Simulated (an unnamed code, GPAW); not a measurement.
# STM contrast on 2H-WS2 bilayer, AA

Wanted: filled- and empty-state images of 2H-WS2 bilayer, AA, with its work function.

Program: GPAW 26.7.0 and the unnamed code. Level of theory: unnamed-code plane waves; layer without images along its normal, relaxation of atoms and in-plane cell, with D3(BJ) dispersion; PAW set soft_1, in the first sound run; inputs show where later runs differ. Results are calculated unless marked as measured.

### 1. The starting structure

The cell holds 6 atoms: 4 S and 2 W. Cell: a = 3.180 Å, b = 3.180 Å, c = 25.951 Å, α = 90.0°, β = 90.0°, γ = 120.0°. Regions: layer 1: 2H-WS2, 3 atoms (2 S and 1 W); layer 2: 2H-WS2, 3 atoms (2 S and 1 W). Vacuum lies along c.

### 2. Relaxation

Forces are removed first; all later runs use this geometry.

The input, input.yaml:

```yaml
crystal:
  lattice:
    - [3.18, 0.0, 0.0]
    - [-1.59, 2.753960784, 0.0]
    - [0.0, 0.0, 25.9512404664]
  atoms:
    - { symbol: S, position: [0.3333333333, 0.6666666667, 0.3082704278] }
    - { symbol: W, position: [0.0, 0.0, 0.3752348613] }
    - { symbol: S, position: [0.3333333333, 0.6666666667, 0.4421992948] }
    - { symbol: S, position: [0.3333333333, 0.6666666667, 0.5578007052] }
    - { symbol: W, position: [0.0, 0.0, 0.6247651387] }
    - { symbol: S, position: [0.3333333333, 0.6666666667, 0.6917295722] }
  periodic: [true, true, false]
kpoints:
  mp_grid: { grid: [12, 12, 1] }
hamiltonian:
  xc: pbe
  dispersion: d3bj
  pseudopotentials: { kind: paw, paw: { folder: soft_1 } }
scf:
  occupations: { method: fermi_dirac, width: 0.05 }
relax:
  f_tol: 0.01
  max_steps: 90
  cell: {}
```

Started as:

```
dft run input.yaml --threads 4 --pin off --max-ram 8192MiB --backend cpu --events-out ev --progress --plain --runs-dir out
```

Numbers of over 12 decimals in the logs are rounded to 6 here.

Output:

```text
Warning: crystal.periodic: the lattice vector that does not repeat stood 0.000° off the slab's normal, 25.951 Å along it as the deck builds it. The run solves the slab on a vector along the normal, 43.702 Å long, with every atom where it was (on the deck's vector they left 16.00 Å outside them, and the widest stretch free of ions among them is 3.00 Å). A fractional position that the run reports is one of the run's ce [...]
crystal.periodic: the lattice vector that does not repeat stood 0.000° off the slab's normal, 25.951 Å along it as the deck builds it. The run solves the slab on a vector along the normal, 43.702 Å long, with every atom where it was (on the deck's vector they left 16.00 Å outside them, and the widest stretch free of ions among them is 3.00 Å). A fractional position that the run reports is one of the run's cell, which [...]
Engine: dft, aarch64-unknown-linux-gnu
Pseudopotentials: kind: paw
Pseudopotential: S, paw, valence charge 6, recommended cutoff 420 eV (normal), soft_1/S.paw
Pseudopotential: W, paw, valence charge 14, recommended cutoff 420 eV (normal), soft_1/W.paw
Functional definition: PBE
  parameter kappa = 0.804
  parameter beta = 0.066725
  exchange = pbe_x(kappa = kappa, mu = beta*pi^2/3)
  correlation = pbe_c(beta = beta)
Crystal: 6 atoms, lattice volume = 382.729 Å³
Basis set: ecut = 420 eV, 7527 PW (Γ), exchange–correlation on 48×48×600 points (8 copies of the dense FFT grid, shifted against one another)
Bands: 32, of which v1, the nominal top of the filled ones, is band 26 counted from 1 (25 counted from 0)
Symmetry: 12 space group operations
Space group: P-6m2 (ITA 187), of the structure as read, at distance tolerance 7.3e-5 Å
k-points: 19 of 144 (time reversal used)
Non-local potential: S, projectors of the file, l = 0: 2, l = 1: 2, l = 2: 1
Non-local potential: W, projectors of the file, l = 0: 3, l = 1: 2, l = 2: 2, l = 3: 1
PAW form: soft (Blöchl's): semilocal exchange-correlation on the pseudo side does not see the compensation charge
PAW one-centre angular grid: S, 110 points (default); XC on 64 Gauss nodes
PAW one-centre angular grid: W, 590 points (default); XC on 64 Gauss nodes
Initial density: superposition of atomic densities (neutral atoms: chi_scale 0, normalization atom)
Initial wavefunctions: pseudopotential atomic-orbital guess
Functional: x = pbe(κ = 0.804, μ = 0.219515), c = pbe(β = 0.066725)
SCF iter   1: F=—  HF=-24386.881276 eV  |F-HF|=—  |Δ(HF+E_count)|=         —  Δρ=2.53e-2  dr2=3.11e0  ethr=3.10e-3  ⟨swp⟩=13.6  Hψ=4695  notcnv=0
preconditioner: auto → Resta (q_TF=auto, 1.956 Å⁻¹)  ε∞=3.0  [insulator: Δε(μ)=1.162 eV  Ē_g=8.090 eV  σ=0.050 eV  W_gap=1.00  n_scr=26 (ndim 8)  ℏωp=11.4 eV  f_vac=0.685  D(μ)=0.00/eV (n_scr^D=0)  ε∞_Penn≈3.0  vacuum switching on, ρ_ref=4.7e-3 e/Å³]
SCF iter   2: F=—  HF=-24386.244275 eV  |F-HF|=—  |Δ(HF+E_count)|=   6.37e-1  Δρ=1.15e-2  dr2=1.57e0  ethr=3.10e-3  ⟨swp⟩=4.9  Hψ=1759  notcnv=0  defer=12
SCF iter   3: F=—  HF=-24386.077696 eV  |F-HF|=—  |Δ(HF+E_count)|=   1.67e-1  Δρ=8.49e-3  dr2=3.92e-1  ethr=3.03e-3  ⟨swp⟩=3.3  Hψ=1084  notcnv=0  defer=12
SCF iter   4: F=—  HF=-24386.027477 eV  |F-HF|=—  |Δ(HF+E_count)|=   5.02e-2  Δρ=3.21e-3  dr2=5.13e-2  ethr=7.55e-4  ⟨swp⟩=2.8  Hψ=1130  notcnv=0  defer=13
SCF iter   5: F=—  HF=-24386.027946 eV  |F-HF|=—  |Δ(HF+E_count)|=   4.69e-4  Δρ=1.30e-3  dr2=6.72e-2  ethr=9.86e-5  ⟨swp⟩=3.8  Hψ=1514  notcnv=0  defer=13
SCF iter   6: F=—  HF=-24386.022911 eV  |F-HF|=—  |Δ(HF+E_count)|=   5.03e-3  Δρ=3.48e-4  dr2=1.76e-3  ethr=9.86e-5  ⟨swp⟩=2.3  Hψ=811  notcnv=0  defer=13
SCF iter   7: F=—  HF=-24386.023296 eV  |F-HF|=—  |Δ(HF+E_count)|=   3.85e-4  Δρ=1.78e-4  dr2=5.85e-4  ethr=3.39e-6  ⟨swp⟩=3.5  Hψ=1352  notcnv=0  defer=13
SCF iter   8: F=—  HF=-24386.023291 eV  |F-HF|=—  |Δ(HF+E_count)|=   5.08e-6  Δρ=6.04e-5  dr2=3.49e-5  ethr=1.12e-6  ⟨swp⟩=2.4  Hψ=921  notcnv=0  defer=13
SCF iter   9: F=—  HF=-24386.023123 eV  |F-HF|=—  |Δ(HF+E_count)|=   1.68e-4  Δρ=2.76e-5  dr2=4.68e-6  ethr=6.72e-8  ⟨swp⟩=2.7  Hψ=1187  notcnv=0  defer=11
SCF iter  10: F=—  HF=-24386.023124 eV  |F-HF|=—  |Δ(HF+E_count)|=   2.82e-7  Δρ=1.26e-5  dr2=1.77e-6  ethr=9.00e-9  ⟨swp⟩=3.2  Hψ=1318  notcnv=0  defer=11
SCF iter  11: F=-24386.023123 eV  HF=-24386.023123 eV  |F-HF|=7.27e-8  |Δ(HF+E_count)|=   2.89e-7  Δρ=1.68e-6  dr2=7.64e-8  ethr=1.92e-10  ⟨swp⟩=6.6  Hψ=3833  notcnv=0
SCF 1 converged in 11 iterations: F = -24386.023123 eV  dr2 = 7.64e-8
  greatest PAW one-centre occupation: 0.999 electrons in one spin orbital (limit 2), on the W atom at site 4 (counted from 0), in its partial waves of l = 0
relax step   1: F+E_penalty+E_count = -24386.02312323 eV  Δ(F+E_penalty+E_count) = +0.000e0 eV  max|allowed force component| = 3.076e0 eV/Å  Δτ_max = 0.0000 Å  P = -12.813 N/m  Ω = 382.729 Å³  fix = [c, alpha, beta]  reactions: c -0.000 N/m  (11 SCF iters, dr2 threshold 1.00e-7 eV, accepted)
Crystal: 6 atoms, lattice volume = 379.032 Å³
Basis set: ecut = 420 eV, 7323 PW (Γ), exchange–correlation on 48×48×600 points (8 copies of the dense FFT grid, shifted against one another)
Initial density: handed on by an earlier stage of this run
Initial wavefunctions: those handed on with the density
iter 1 solved again at ethr=8.38e-4 eV; its pass at ethr=3.10e-3 eV (dr2=4.36e-1 eV) is discarded
SCF iter   1: F=—  HF=-24387.178732 eV  |F-HF|=—  |Δ(HF+E_count)|=         —  Δρ=8.54e-3  dr2=4.67e-1  ethr=8.38e-4  ⟨swp⟩=2.1  Hψ=5590  notcnv=0
eigensolver tolerance schedule calibrated: the retry pair's looser diagonalisation under-reported the residual by θ = 0.07 (0.12/decade); ethr = c·dr2/N_el runs at the constant in force after the calibration composes with the one it found (an armed cap, an earlier calibration), c = 7.2e-2
preconditioner: auto → Resta (q_TF=auto, 1.959 Å⁻¹)  ε∞=2.9  [insulator: Δε(μ)=1.407 eV  Ē_g=8.366 eV  σ=0.050 eV  W_gap=1.00  n_scr=26 (ndim 8)  ℏωp=11.4 eV  f_vac=0.697  D(μ)=0.00/eV (n_scr^D=0)  ε∞_Penn≈2.9  vacuum switching on, ρ_ref=5.1e-3 e/Å³]
SCF iter   2: F=—  HF=-24387.118322 eV  |F-HF|=—  |Δ(HF+E_count)|=   6.04e-2  Δρ=4.47e-3  dr2=1.48e-1  ethr=6.46e-4  ⟨swp⟩=4.4  Hψ=1324  notcnv=0  defer=2
SCF iter   3: F=—  HF=-24387.093618 eV  |F-HF|=—  |Δ(HF+E_count)|=   2.47e-2  Δρ=2.38e-3  dr2=1.86e-2  ethr=2.05e-4  ⟨swp⟩=4.4  Hψ=1469  notcnv=0  defer=6
SCF iter   4: F=—  HF=-24387.090569 eV  |F-HF|=—  |Δ(HF+E_count)|=   3.05e-3  Δρ=5.61e-4  dr2=1.11e-3  ethr=2.57e-5  ⟨swp⟩=3.3  Hψ=1337  notcnv=0  defer=7
[...]
SCF iter   1: F=—  HF=-24387.133947 eV  |F-HF|=—  |Δ(HF+E_count)|=         —  Δρ=9.83e-3  dr2=2.95e-1  ethr=5.67e-4  ⟨swp⟩=2.7  Hψ=5293  notcnv=0
preconditioner: auto → Resta (q_TF=auto, 1.960 Å⁻¹)  ε∞=2.9  [insulator: Δε(μ)=1.721 eV  Ē_g=8.380 eV  σ=0.050 eV  W_gap=1.00  n_scr=26 (ndim 8)  ℏωp=11.5 eV  f_vac=0.688  D(μ)=0.00/eV (n_scr^D=0)  ε∞_Penn≈2.9  vacuum switching on, ρ_ref=5.1e-3 e/Å³]
SCF iter   2: F=—  HF=-24387.111039 eV  |F-HF|=—  |Δ(HF+E_count)|=   2.29e-2  Δρ=4.66e-3  dr2=1.83e-1  ethr=5.67e-4  ⟨swp⟩=4.2  Hψ=1087  notcnv=0  defer=4
SCF iter   3: F=—  HF=-24387.102050 eV  |F-HF|=—  |Δ(HF+E_count)|=   8.99e-3  Δρ=3.51e-3  dr2=9.54e-2  ethr=3.53e-4  ⟨swp⟩=4.9  Hψ=1246  notcnv=0  defer=3
SCF iter   4: F=—  HF=-24387.097517 eV  |F-HF|=—  |Δ(HF+E_count)|=   4.53e-3  Δρ=8.69e-4  dr2=3.70e-3  ethr=1.83e-4  ⟨swp⟩=4.2  Hψ=1262  notcnv=0  defer=6
SCF iter   5: F=—  HF=-24387.096556 eV  |F-HF|=—  |Δ(HF+E_count)|=   9.60e-4  Δρ=4.96e-4  dr2=7.10e-4  ethr=7.11e-6  ⟨swp⟩=3.8  Hψ=1419  notcnv=0  defer=2
SCF iter   6: F=—  HF=-24387.096712 eV  |F-HF|=—  |Δ(HF+E_count)|=   1.56e-4  Δρ=3.50e-4  dr2=6.64e-4  ethr=1.36e-6  ⟨swp⟩=3.0  Hψ=1362  notcnv=0  defer=2
SCF iter   7: F=—  HF=-24387.096538 eV  |F-HF|=—  |Δ(HF+E_count)|=   1.75e-4  Δρ=1.46e-4  dr2=1.20e-4  ethr=1.28e-6  ⟨swp⟩=2.8  Hψ=1239  notcnv=0  defer=2
SCF iter   8: F=—  HF=-24387.096247 eV  |F-HF|=—  |Δ(HF+E_count)|=   2.90e-4  Δρ=4.41e-5  dr2=1.35e-5  ethr=2.31e-7  ⟨swp⟩=2.5  Hψ=1154  notcnv=0  defer=2
SCF iter   9: F=-24387.096245 eV  HF=-24387.096245 eV  |F-HF|=4.40e-8  |Δ(HF+E_count)|=   2.37e-6  Δρ=4.00e-6  dr2=8.47e-8  ethr=1.15e-9  ⟨swp⟩=7.1  Hψ=4146  notcnv=0
SCF 3 converged in 9 iterations: F = -24387.096245 eV  dr2 = 8.47e-8
relax step   3: F+E_penalty+E_count = -24387.09624499 eV  Δ(F+E_penalty+E_count) = -5.807e-3 eV  max|allowed force component| = 2.239e-1 eV/Å  Δτ_max = 0.1949 Å  P = -1.192 N/m  Ω = 377.938 Å³  energy of the carried Pulay correction = +3.381e-4 eV  fix = [c, alpha, beta]  reactions: c -0.000 N/m  (9 SCF iters, dr2 threshold 6.00e-7 eV, accepted)
[...]
relax step   4: F+E_penalty+E_count = -24387.10483814 eV  Δ(F+E_penalty+E_count) = -8.593e-3 eV  max|allowed force component| = 4.242e-2 eV/Å  Δτ_max = 0.0833 Å  P = -0.248 N/m  Ω = 377.753 Å³  energy of the carried Pulay correction = +3.512e-4 eV  fix = [c, alpha, beta]  reactions: c -0.000 N/m  (8 SCF iters, dr2 threshold 6.00e-7 eV, accepted)
[...]
relax step   5: F+E_penalty+E_count = -24387.10512494 eV  Δ(F+E_penalty+E_count) = -2.868e-4 eV  max|allowed force component| = 1.754e-2 eV/Å  Δτ_max = 0.0148 Å  P = +0.017 N/m  Ω = 377.244 Å³  energy of the carried Pulay correction = +3.874e-4 eV  fix = [c, alpha, beta]  reactions: c +0.000 N/m  (7 SCF iters, dr2 threshold 1.12e-7 eV, accepted)
[...]
relax step   6: F+E_penalty+E_count = -24387.10513685 eV  Δ(F+E_penalty+E_count) = -1.191e-5 eV  max|allowed force component| = 4.817e-3 eV/Å  Δτ_max = 0.0025 Å  P = +0.007 N/m  Ω = 377.252 Å³  energy of the carried Pulay correction = +3.869e-4 eV  fix = [c, alpha, beta]  reactions: c +0.000 N/m  (6 SCF iters, dr2 threshold 1.92e-8 eV, accepted)
Initial wavefunctions: pseudopotential atomic-orbital guess (no wavefunctions were taken with the density)
iter 1 solved again at ethr=4.53e-7 eV; its pass at ethr=3.10e-3 eV (dr2=2.35e-4 eV) is discarded
SCF iter   1: F=—  HF=-24387.104854 eV  |F-HF|=—  |Δ(HF+E_count)|=         —  Δρ=1.32e-5  dr2=1.29e-7  ethr=4.53e-7  ⟨swp⟩=6.9  Hψ=8187  notcnv=0
eigensolver tolerance schedule: the retry pair's looser diagonalisation over-reported the residual by 1820.82 of it (diagonalisation noise at 0.36 of the residual, at the tolerance the schedule requests for it); recorded, not acted on — ethr = c·dr2/N_el stays at c = 1.0e-1
SCF iter   2: F=—  HF=-24387.104695 eV  |F-HF|=—  |Δ(HF+E_count)|=   1.59e-4  Δρ=6.75e-6  dr2=5.62e-8  ethr=2.48e-10  ⟨swp⟩=5.7  Hψ=2340  notcnv=0
SCF iter   3: F=—  HF=-24387.104695 eV  |F-HF|=—  |Δ(HF+E_count)|=   2.77e-8  Δρ=3.31e-6  dr2=2.18e-8  ethr=1.08e-10  ⟨swp⟩=3.5  Hψ=1255  notcnv=0
SCF iter   4: F=—  HF=-24387.104695 eV  |F-HF|=—  |Δ(HF+E_count)|=   7.00e-9  Δρ=7.81e-7  dr2=4.32e-9  ethr=4.20e-11  ⟨swp⟩=3.2  Hψ=1130  notcnv=0
SCF iter   5: F=—  HF=-24387.104695 eV  |F-HF|=—  |Δ(HF+E_count)|=  4.00e-11  Δρ=3.28e-7  dr2=1.00e-9  ethr=8.31e-12  ⟨swp⟩=3.1  Hψ=1068  notcnv=0
SCF iter   6: F=—  HF=-24387.104695 eV  |F-HF|=—  |Δ(HF+E_count)|=  6.55e-11  Δρ=1.75e-7  dr2=1.14e-10  ethr=1.92e-12  ⟨swp⟩=3.1  Hψ=1159  notcnv=0
SCF iter   7: F=-24387.104695 eV  HF=-24387.104695 eV  |F-HF|=9.82e-11  |Δ(HF+E_count)|=  3.27e-11  Δρ=4.08e-8  dr2=1.46e-11  ethr=1.00e-12  ⟨swp⟩=10.1  Hψ=5063  notcnv=0
SCF 7 converged in 7 iterations: F = -24387.104695 eV  dr2 = 1.46e-11
relax step   7: F+E_penalty+E_count = -24387.10469471 eV  Δ(F+E_penalty+E_count) = +4.421e-4 eV  max|allowed force component| = 4.850e-3 eV/Å  Δτ_max = 0.0000 Å  P = +0.013 N/m  Ω = 377.252 Å³  fix = [c, alpha, beta]  reactions: c +0.000 N/m  stress off target by 1.30e-2 N/m on what of the cell is left free  SCF on the basis re-selected at this cell (its energy is not comparable with the rows above)  (7 SCF iters)
basis re-selected at this cell: Δ(F+E_penalty+E_count) = +4.421e-4 eV, ΔP = +0.006 N/m vs the last step (what re-selecting the basis moved, of the pressure what is left beyond the Pulay correction that the steps carried, after the strain that the cell walked since its last selection, with what the two solves' SCF thresholds leave and, on support functions, any second-order correction that the steps lacked; it is no m [...]
SCF converged after 7 iterations
Free energy (F): -24387.104695 eV
Harris-Foulkes:  -24387.104695 eV  (|F-HF|=9.82e-11)
Internal energy: -24387.104695 eV  (E = F + TS)
E sigma→0 (E₀):  -24387.104695 eV
Fermi energy:    -4.705437 eV
--- Per-component energies (eV) ---
  E_band       = -1244.490445
  E_kinetic    = 1269.010940
  E_local      = -197805.279211  (includes V_loc(G=0)·N_el)
  E_nonlocal   = 87.673443
  E_hartree    = 98180.846404
  E_xc         = -892.055838
  E_vxc        = -795.046614  (∫ρ·V_xc dr)
  E_paw        = -19589.417359  (= ΣΔE_a)
  E_vpaw       = -362.541163  (= ΣTr[D̂ρ^β])
  E_aug_tail   = 0.000309  (compensation charges beyond the density's cutoff)
  E_ewald      = 94364.216411
  E_disp       = -2.099794  (pairwise vdW)
  E_smearing   = -0.000000  (= −TS)
  E_closure    = 0.000000  (closes the sum)
  Σ components = -24387.104695   (vs F -24387.104695, Δ=0.00e0)
--- Forces (eV/Å), atoms counted from 1 ---
  atom   1  S     -0.00000000    -0.00000000    -0.00221643
  atom   2  W      0.00000000     0.00000000     0.00484972
  atom   3  S     -0.00000000     0.00000000    -0.00237104
  atom   4  S      0.00000000     0.00000000     0.00237104
  atom   5  W      0.00000000     0.00000000    -0.00484972
  atom   6  S     -0.00000000    -0.00000000     0.00221643
  max |Σ_I F_I| component: 9.25e-17 eV/Å
--- 2D stress c σ (N/m, compression-positive) ---
        0.012997      -0.000000      -0.000000
       -0.000000       0.012997      -0.000000
       -0.000000      -0.000000       0.000000
  P = ½ c Tr σ = 0.0130 N/m
--- Relaxed structure (6 steps of the walk, 6 accepted, 1 SCFs on fresh bases) ---
  F+E_penalty+E_count = -24387.10469471 eV   max|allowed force component| = 4.850e-3 eV/Å   (the final SCF, on the basis selected at the relaxed cell)
  cell:  # Å, volume = 377.2517 Å³
    - [3.157165, -1.2676222185578796e-18, 0]
    - [-1.578582, 2.734185, 0]
    - [0, 0, 43.702481]
  atoms:
    - { symbol: S, position: [0.333333, 0.666667, 0.184517] }
    - { symbol: W, position: [-4.8777037668388336e-17, -2.4671622769088904e-17, 0.220594] }
    - { symbol: S, position: [0.333333, 0.666667, 0.256636] }
    - { symbol: S, position: [0.333333, 0.666667, 0.337180] }
    - { symbol: W, position: [-4.990945340796726e-17, -2.4671622769088913e-17, 0.373222] }
    - { symbol: S, position: [0.333333, 0.666667, 0.409300] }
```

It took 34 s on 4 threads of Arm Neoverse V2, shared host; peak memory 0.78 GiB.

Step by step:

```csv
step,energy less that of the first step (eV),largest force component (eV/Å),volume (Å³)
1,0.0000,3.0760,382.73
2,-1.0673,0.2850,379.03
3,-1.0731,0.2239,377.94
4,-1.0817,0.0424,377.75
5,-1.0820,0.0175,377.24
6,-1.0820,0.0048,377.25
7*,-1.0816,0.0049,377.25
```

Relaxation steps marked * repeat the geometry before them on a plane-wave basis chosen anew for their cell, so energy and pressure can jump there.

Forces are held to the 12 operations that the run works with; a distortion that breaks them can't arise in this run.

```csv
cell as run,before,after,change
a (Å),3.180,3.157,-0.7 %
b (Å),3.180,3.157,-0.7 %
```

The atoms that moved most (Å, along periodic axes as changes of fractional coordinates times the final cell, across vacuum about the mean position):

```csv
atom,dx,dy,dz,length
S3,0.000,0.000,-0.260,0.260
S4,0.000,0.000,0.260,0.260
W2,0.000,0.000,-0.097,0.097
W5,0.000,0.000,0.097,0.097
S1,0.000,0.000,0.064,0.064
S6,0.000,0.000,-0.064,0.064
```

Final coordinates:

```xyz
6
Lattice="3.1572 0.0000 0.0000 -1.5786 2.7342 0.0000 0.0000 0.0000 43.7025" Properties=species:S:1:pos:R:3
S     0.0000    1.8228    8.0638
W     0.0000    0.0000    9.6405
S     0.0000    1.8228   11.2156
S     0.0000    1.8228   14.7356
W     0.0000    0.0000   16.3107
S     0.0000    1.8228   17.8874
```

This step gave:

```
free energy         : -24387.1047 eV
gap by band count   : 1.653 eV
symmetry operations : 12
```

The relaxation lowered the energy of the cell by 1.08 eV.

(Continued in part 2 of 2.)

[Logs are printed without paths, hosts, clocks, repeated set-up lines and the standing remarks that a program may print on its own settings, such as how far it seeks lower states.]

[Hosts, paths, dates, database ids (printed as entryN), source tags and the programs' standing remarks are cut or masked in the printed files.]
